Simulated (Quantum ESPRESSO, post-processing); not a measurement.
# 2H-MoSe2, 1 layer: a series in biaxial strain, part 6 of 6

Aim: how the results for 2H-MoSe2, 1 layer change with biaxial strain.

Quantum ESPRESSO 7.5; plane-wave DFT, PBE, GBRV ultrasoft pseudopotentials.

So far. Step 7 (Relaxing the ions, -3 %): The relaxation lowers the energy by 7 meV an atom. Step 9 (Relaxation with pw.x, 3 %): The relaxation lowers the energy by 6 meV an atom.

## (11) Relaxing the ions, 4 %

File m8.relax.in:

```
&control
  prefix = 'm8.relax'
  outdir = './out'
  pseudo_dir = './pseudo'
  nstep = 40
  forc_conv_thr = 0.0003
  calculation = 'relax'
  tstress = .true.
/
&system
  ibrav = 0
  nat = 3
  ntyp = 2
  ecutwfc = 50
  ecutrho = 250
  occupations = 'smearing'
  smearing = 'fd'
  degauss = 0.002
/
&electrons
  conv_thr = 1e-09
  mixing_beta = 0.4
  electron_maxstep = 120
  mixing_mode = 'plain'
/
&ions
/
ATOMIC_SPECIES
  Se  78.9710  se_pbe_v1.uspp.F.UPF
  Mo  95.9500  mo_pbe_v1.uspp.F.UPF
CELL_PARAMETERS angstrom
  3.45106849256000 0.00000000000000 0.00000000000000
  -1.72553424576000 2.98871298440000 0.00000000000000
  0.00000000000000 0.00000000000000 18.53106367400000
ATOMIC_POSITIONS crystal
  Se  0.333333333300 0.666666666700 0.409929384600
  Mo  0.000000000000 0.000000000000 0.500000000000
  Se  0.333333333300 0.666666666700 0.590070615400
K_POINTS automatic
  12 12 1 0 0 0
```

Launch:

```
OMP_NUM_THREADS=1 mpirun -n 4 pw.x -nk 4 -in m8.relax.in > m8.relax.out
```

The program printed:

```text
[banner, memory and clock lines left out]
Program PWSCF v.7.5 starts
[...]
Message from routine setup:
[...]
number of electrons       =        26.00
     number of Kohn-Sham states=           17
     kinetic-energy cutoff     =      50.0000  Ry
     charge density cutoff     =     250.0000  Ry
[...]
number of k points=    19  Fermi-Dirac smearing, width (Ry)=  0.0020
[...]
Dense  grid:    86289 G-vectors     FFT dimensions: (  36,  36, 180)
[...]
negative rho (up, down):  2.391E-03 0.000E+00
     Starting wfcs are   21 randomized atomic wfcs
[...]
negative rho (up, down):  2.467E-03 0.000E+00
[...]
estimated scf accuracy    <       0.12416110 Ry
[...]
negative rho (up, down):  2.424E-03 0.000E+00
[...]
estimated scf accuracy    <       0.25216265 Ry
[...]
negative rho (up, down):  2.446E-03 0.000E+00
[...]
estimated scf accuracy    <       0.00840195 Ry
[...]
negative rho (up, down):  2.455E-03 0.000E+00
[...]
estimated scf accuracy    <       0.00086538 Ry
[...]
negative rho (up, down):  2.454E-03 0.000E+00
[...]
estimated scf accuracy    <       0.00014144 Ry
[...]
negative rho (up, down):  2.455E-03 0.000E+00
[...]
estimated scf accuracy    <       0.00003301 Ry
[...]
negative rho (up, down):  2.457E-03 0.000E+00
[...]
estimated scf accuracy    <       0.00000129 Ry
[...]
negative rho (up, down):  2.458E-03 0.000E+00
[...]
estimated scf accuracy    <       0.00000004 Ry
[...]
negative rho (up, down):  2.459E-03 0.000E+00
[...]
estimated scf accuracy    <       0.00000002 Ry
[...]
negative rho (up, down):  2.459E-03 0.000E+00
[...]
estimated scf accuracy    <          1.4E-09 Ry
[...]
negative rho (up, down):  2.460E-03 0.000E+00
[...]
the Fermi energy is     0.1450 ev
!    total energy              =    -226.68473873 Ry
     estimated scf accuracy    <          4.3E-11 Ry
     smearing contrib. (-TS)   =      -0.00000000 Ry
     internal energy E=F+TS    =    -226.68473873 Ry
[...]
one-electron contribution =    -833.45260618 Ry
     hartree contribution      =     417.75872256 Ry
     xc contribution           =     -78.62042925 Ry
     ewald contribution        =     267.62957414 Ry
     convergence has been achieved in  11 iterations
     negative rho (up, down):  2.460E-03 0.000E+00
[...]
Total force =     0.035199     Total SCF correction =     0.000013
[...]
negative rho (up, down):  2.460E-03 0.000E+00
[...]
negative rho (up, down):  2.473E-03 0.000E+00
[...]
negative rho (up, down):  2.472E-03 0.000E+00
[...]
estimated scf accuracy    <       0.00006100 Ry
[...]
negative rho (up, down):  2.471E-03 0.000E+00
[...]
estimated scf accuracy    <       0.00014832 Ry
[...]
negative rho (up, down):  2.469E-03 0.000E+00
[...]
estimated scf accuracy    <       0.00000489 Ry
[...]
negative rho (up, down):  2.469E-03 0.000E+00
[...]
estimated scf accuracy    <       0.00000055 Ry
[...]
negative rho (up, down):  2.469E-03 0.000E+00
[...]
estimated scf accuracy    <       0.00000003 Ry
[...]
negative rho (up, down):  2.469E-03 0.000E+00
[...]
estimated scf accuracy    <          2.6E-09 Ry
[...]
negative rho (up, down):  2.469E-03 0.000E+00
[...]
the Fermi energy is     0.1029 ev
!    total energy              =    -226.68579819 Ry
     estimated scf accuracy    <          8.1E-11 Ry
     smearing contrib. (-TS)   =      -0.00000000 Ry
     internal energy E=F+TS    =    -226.68579819 Ry
[...]
one-electron contribution =    -836.30548360 Ry
     hartree contribution      =     419.17686077 Ry
     xc contribution           =     -78.63847935 Ry
     ewald contribution        =     269.08130399 Ry
     convergence has been achieved in   7 iterations
     negative rho (up, down):  2.469E-03 0.000E+00
[...]
Total force =     0.024932     Total SCF correction =     0.000006
[...]
negative rho (up, down):  2.469E-03 0.000E+00
[...]
negative rho (up, down):  2.484E-03 0.000E+00
[...]
negative rho (up, down):  2.483E-03 0.000E+00
[...]
estimated scf accuracy    <       0.00007195 Ry
[...]
negative rho (up, down):  2.481E-03 0.000E+00
[...]
estimated scf accuracy    <       0.00015967 Ry
[...]
negative rho (up, down):  2.479E-03 0.000E+00
[...]
estimated scf accuracy    <       0.00000594 Ry
[...]
negative rho (up, down):  2.478E-03 0.000E+00
[...]
estimated scf accuracy    <       0.00000067 Ry
[...]
negative rho (up, down):  2.478E-03 0.000E+00
[...]
estimated scf accuracy    <       0.00000004 Ry
[...]
negative rho (up, down):  2.478E-03 0.000E+00
[...]
estimated scf accuracy    <          3.7E-09 Ry
[...]
negative rho (up, down):  2.479E-03 0.000E+00
[...]
the Fermi energy is     0.0943 ev
!    total energy              =    -226.68653795 Ry
     estimated scf accuracy    <          1.0E-10 Ry
     smearing contrib. (-TS)   =      -0.00000000 Ry
     internal energy E=F+TS    =    -226.68653795 Ry
[...]
one-electron contribution =    -839.44354288 Ry
     hartree contribution      =     420.73623276 Ry
     xc contribution           =     -78.65863047 Ry
     ewald contribution        =     270.67940265 Ry
     convergence has been achieved in   7 iterations
     negative rho (up, down):  2.479E-03 0.000E+00
[...]
Total force =     0.013196     Total SCF correction =     0.000002
[...]
negative rho (up, down):  2.479E-03 0.000E+00
[...]
negative rho (up, down):  2.497E-03 0.000E+00
[...]
negative rho (up, down):  2.493E-03 0.000E+00
[...]
estimated scf accuracy    <       0.00008802 Ry
[...]
negative rho (up, down):  2.491E-03 0.000E+00
[...]
estimated scf accuracy    <       0.00017055 Ry
[...]
negative rho (up, down):  2.489E-03 0.000E+00
[...]
estimated scf accuracy    <       0.00000865 Ry
[...]
negative rho (up, down):  2.487E-03 0.000E+00
[...]
estimated scf accuracy    <       0.00000091 Ry
[...]
negative rho (up, down):  2.487E-03 0.000E+00
[...]
estimated scf accuracy    <       0.00000006 Ry
[...]
negative rho (up, down):  2.487E-03 0.000E+00
[...]
estimated scf accuracy    <          8.7E-09 Ry
[...]
negative rho (up, down):  2.488E-03 0.000E+00
[...]
estimated scf accuracy    <          2.4E-10 Ry
[...]
negative rho (up, down):  2.488E-03 0.000E+00
[...]
the Fermi energy is     0.0800 ev
!    total energy              =    -226.68681507 Ry
     estimated scf accuracy    <          4.9E-11 Ry
     smearing contrib. (-TS)   =      -0.00000000 Ry
     internal energy E=F+TS    =    -226.68681507 Ry
[...]
one-electron contribution =    -842.97203644 Ry
     hartree contribution      =     422.48908034 Ry
     xc contribution           =     -78.68167416 Ry
     ewald contribution        =     272.47781519 Ry
     convergence has been achieved in   8 iterations
     negative rho (up, down):  2.488E-03 0.000E+00
[...]
Total force =     0.000574     Total SCF correction =     0.000018
[...]
negative rho (up, down):  2.488E-03 0.000E+00
[...]
negative rho (up, down):  2.487E-03 0.000E+00
[...]
negative rho (up, down):  2.487E-03 0.000E+00
[...]
estimated scf accuracy    <       0.00000015 Ry
[...]
negative rho (up, down):  2.487E-03 0.000E+00
[...]
estimated scf accuracy    <       0.00000028 Ry
[...]
negative rho (up, down):  2.487E-03 0.000E+00
[...]
estimated scf accuracy    <       0.00000001 Ry
[...]
negative rho (up, down):  2.487E-03 0.000E+00
[...]
estimated scf accuracy    <          1.6E-09 Ry
[...]
negative rho (up, down):  2.487E-03 0.000E+00
[...]
estimated scf accuracy    <          1.0E-10 Ry
[...]
negative rho (up, down):  2.487E-03 0.000E+00
[...]
the Fermi energy is     0.0829 ev
!    total energy              =    -226.68681558 Ry
     estimated scf accuracy    <          1.1E-11 Ry
     smearing contrib. (-TS)   =      -0.00000000 Ry
     internal energy E=F+TS    =    -226.68681558 Ry
[...]
one-electron contribution =    -842.82504859 Ry
     hartree contribution      =     422.41608056 Ry
     xc contribution           =     -78.68070340 Ry
     ewald contribution        =     272.40285585 Ry
     convergence has been achieved in   6 iterations
     negative rho (up, down):  2.487E-03 0.000E+00
[...]
Total force =     0.000014     Total SCF correction =     0.000008
[...]
negative rho (up, down):  2.487E-03 0.000E+00
[...]
```

The job ended after 83 s (4 MPI ranks of Arm Neoverse V1, shared host; peak memory 0.64 GiB; 5.5 min of CPU time).

The steps of the relaxation:

| step | energy less that of the first step (eV) | largest force (eV/Å) |
| --- | --- | --- |
| 1 | 0.0000 | 0.6399 |
| 2 | -0.0144 | 0.4533 |
| 3 | -0.0245 | 0.2399 |
| 4 | -0.0282 | 0.0104 |
| 5 | -0.0283 | 0.0003 |

The atoms that moved most (Å):

| atom | dx | dy | dz | length |
| --- | --- | --- | --- | --- |
| Se1 | 0.000 | 0.000 | 0.043 | 0.043 |
| Se3 | 0.000 | 0.000 | -0.043 | 0.043 |

The relaxed structure:

```
CELL_PARAMETERS angstrom
3.45107 0.00000 0.00000
-1.72553 2.98871 0.00000
0.00000 0.00000 18.53106
ATOMIC_POSITIONS crystal
Se 0.33333 0.66667 0.41226
Mo 0.00000 0.00000 0.50000
Se 0.33333 0.66667 0.58774
```

The relaxation lowers the energy by 9 meV an atom.

Read from the output:

| Property | Result |
| --- | --- |
| free energy | -3084.2312 eV |
| Fermi energy | 0.0829 eV |

## (12) SCF with pw.x, 4 %

File m8.scf.in:

```
&control
  prefix = 'm8.scf'
  outdir = './out'
  pseudo_dir = './pseudo'
  calculation = 'scf'
  tprnfor = .true.
/
&system
  ibrav = 0
  nat = 3
  ntyp = 2
  ecutwfc = 40
  ecutrho = 200
  occupations = 'smearing'
  smearing = 'fd'
  degauss = 0.002
  nbnd = 17
/
&electrons
  conv_thr = 1e-09
  mixing_beta = 0.4
  electron_maxstep = 120
  mixing_mode = 'plain'
/
ATOMIC_SPECIES
  Se  78.9710  se_pbe_v1.uspp.F.UPF
  Mo  95.9500  mo_pbe_v1.uspp.F.UPF
CELL_PARAMETERS angstrom
  3.45106849256000 0.00000000000000 0.00000000000000
  -1.72553424576000 2.98871298440000 0.00000000000000
  0.00000000000000 0.00000000000000 18.53106367400000
ATOMIC_POSITIONS crystal
  Se  0.333333333300 0.666666666700 0.412264464200
  Mo  0.000000000000 0.000000000000 0.500000000000
  Se  0.333333333300 0.666666666700 0.587735535800
K_POINTS automatic
  12 12 1 0 0 0
```

Launch:

```
OMP_NUM_THREADS=1 mpirun -n 4 pw.x -nk 4 -in m8.scf.in > m8.scf.out
```

The program printed:

```text
[banner, memory and clock lines left out]
Program PWSCF v.7.5 starts
[...]
Message from routine setup:
[...]
number of electrons       =        26.00
     number of Kohn-Sham states=           17
     kinetic-energy cutoff     =      40.0000  Ry
     charge density cutoff     =     200.0000  Ry
[...]
number of k points=    19  Fermi-Dirac smearing, width (Ry)=  0.0020
[...]
Dense  grid:    61711 G-vectors     FFT dimensions: (  30,  30, 160)
[...]
negative rho (up, down):  2.528E-03 0.000E+00
     Starting wfcs are   21 randomized atomic wfcs
[...]
negative rho (up, down):  2.595E-03 0.000E+00
[...]
estimated scf accuracy    <       0.12128303 Ry
[...]
negative rho (up, down):  2.562E-03 0.000E+00
[...]
estimated scf accuracy    <       0.21134239 Ry
[...]
negative rho (up, down):  2.575E-03 0.000E+00
[...]
estimated scf accuracy    <       0.00825954 Ry
[...]
negative rho (up, down):  2.579E-03 0.000E+00
[...]
estimated scf accuracy    <       0.00085191 Ry
[...]
negative rho (up, down):  2.575E-03 0.000E+00
[...]
estimated scf accuracy    <       0.00012580 Ry
[...]
negative rho (up, down):  2.574E-03 0.000E+00
[...]
estimated scf accuracy    <       0.00002773 Ry
[...]
negative rho (up, down):  2.575E-03 0.000E+00
[...]
estimated scf accuracy    <       0.00000158 Ry
[...]
negative rho (up, down):  2.575E-03 0.000E+00
[...]
estimated scf accuracy    <       0.00000011 Ry
[...]
negative rho (up, down):  2.576E-03 0.000E+00
[...]
estimated scf accuracy    <       0.00000002 Ry
[...]
negative rho (up, down):  2.577E-03 0.000E+00
[...]
the Fermi energy is     0.0839 ev
!    total energy              =    -226.68575478 Ry
     estimated scf accuracy    <          4.2E-10 Ry
     smearing contrib. (-TS)   =      -0.00000000 Ry
     internal energy E=F+TS    =    -226.68575478 Ry
[...]
one-electron contribution =    -842.82423589 Ry
     hartree contribution      =     422.41706912 Ry
     xc contribution           =     -78.68144395 Ry
     ewald contribution        =     272.40285593 Ry
     convergence has been achieved in  10 iterations
     negative rho (up, down):  2.577E-03 0.000E+00
[...]
Total force =     0.000086     Total SCF correction =     0.000041
[...]
```

Run time: 15 s. Hardware: 4 MPI ranks; peak memory 0.35 GiB; 60 s of CPU time.

Numbers from this step:

* free energy: -3084.2168 eV
* Fermi energy: 0.0839 eV
* valence top, on the run's zero: -0.3786 eV
* conduction bottom, on the run's zero: 0.5518 eV
* gap by band count: 0.9305 eV

## (13) The series side by side

The series in one table, energies over the lowest:

| biaxial strain | energy (eV) | gap along the path (eV) | upper vacuum level over the valence top of the mesh (eV) | lower vacuum level over that top (eV) |
| --- | --- | --- | --- | --- |
| -4 % | 0.1398 | 1.398 | 5.145 | 5.145 |
| -3 % | 0.0770 | 1.458 | 5.185 | 5.185 |
| -2 % | 0.0336 | 1.517 | 5.229 | 5.229 |
| -1 % | 0.0083 | 1.554 | 5.275 | 5.275 |
| 0 % | 0.0000 | 1.453 | 5.323 | 5.323 |
| 1 % | 0.0076 | 1.358 | 5.375 | 5.375 |
| 2 % | 0.0304 | 1.269 | 5.428 | 5.428 |
| 3 % | 0.0674 | 1.107 | 5.401 | 5.401 |
| 4 % | 0.1178 | 0.9304 | 5.355 | 5.355 |

## (14) Worked from the printed numbers

A parabola through the energies within ±2 % has E = 80.05 eV × ε² -0.070 eV × ε; for the curvature, over A = 9.536 Å² this is 80.05 × 1/9.536 × 16.02 = 134 N/m.

## (15) What came out

```
C11 + C12                                                               : 134 N/m
gap along the path, at -4 % and at 4 %                                  : 1.40, 0.93 eV
upper vacuum level over the valence top of the mesh, at -4 % and at 4 % : 5.14, 5.35 eV
lower vacuum level over that top, at -4 % and at 4 %                    : 5.14, 5.35 eV
```

What this shows: The series holds 9 members; C11 + C12: 134 N/m (PBE, GBRV ultrasoft). The energy is lowest near zero strain. From -4 % to 4 % the gap along the path goes from 1.40 to 0.93 eV by way of 1.55 at -1 %. From -4 % to 4 % the upper vacuum level over the valence top of the mesh goes from 5.14 to 5.35 eV by way of 5.43 at 2 %. From -4 % to 4 % the lower vacuum level over that top goes from 5.14 to 5.35 eV by way of 5.43 at 2 %. Semilocal gaps are too small; the 1×1 cell can't ripple over many cells under compression as a free sheet would. No spin-orbit coupling.

[Logs are printed without paths, hosts, clocks, repeated set-up lines and the standing remarks that a program may print on its own settings, such as how far it seeks lower states.]

[Hosts, paths, dates, database ids (printed as entryN), source tags and the programs' standing remarks are cut or masked in the printed files.]

[Maps of the electrostatic potential energy from the unnamed code leave out the sawtooth potential of an applied field or a dipole correction, so their vacuum need not be flat; planar profiles and work functions include it.]
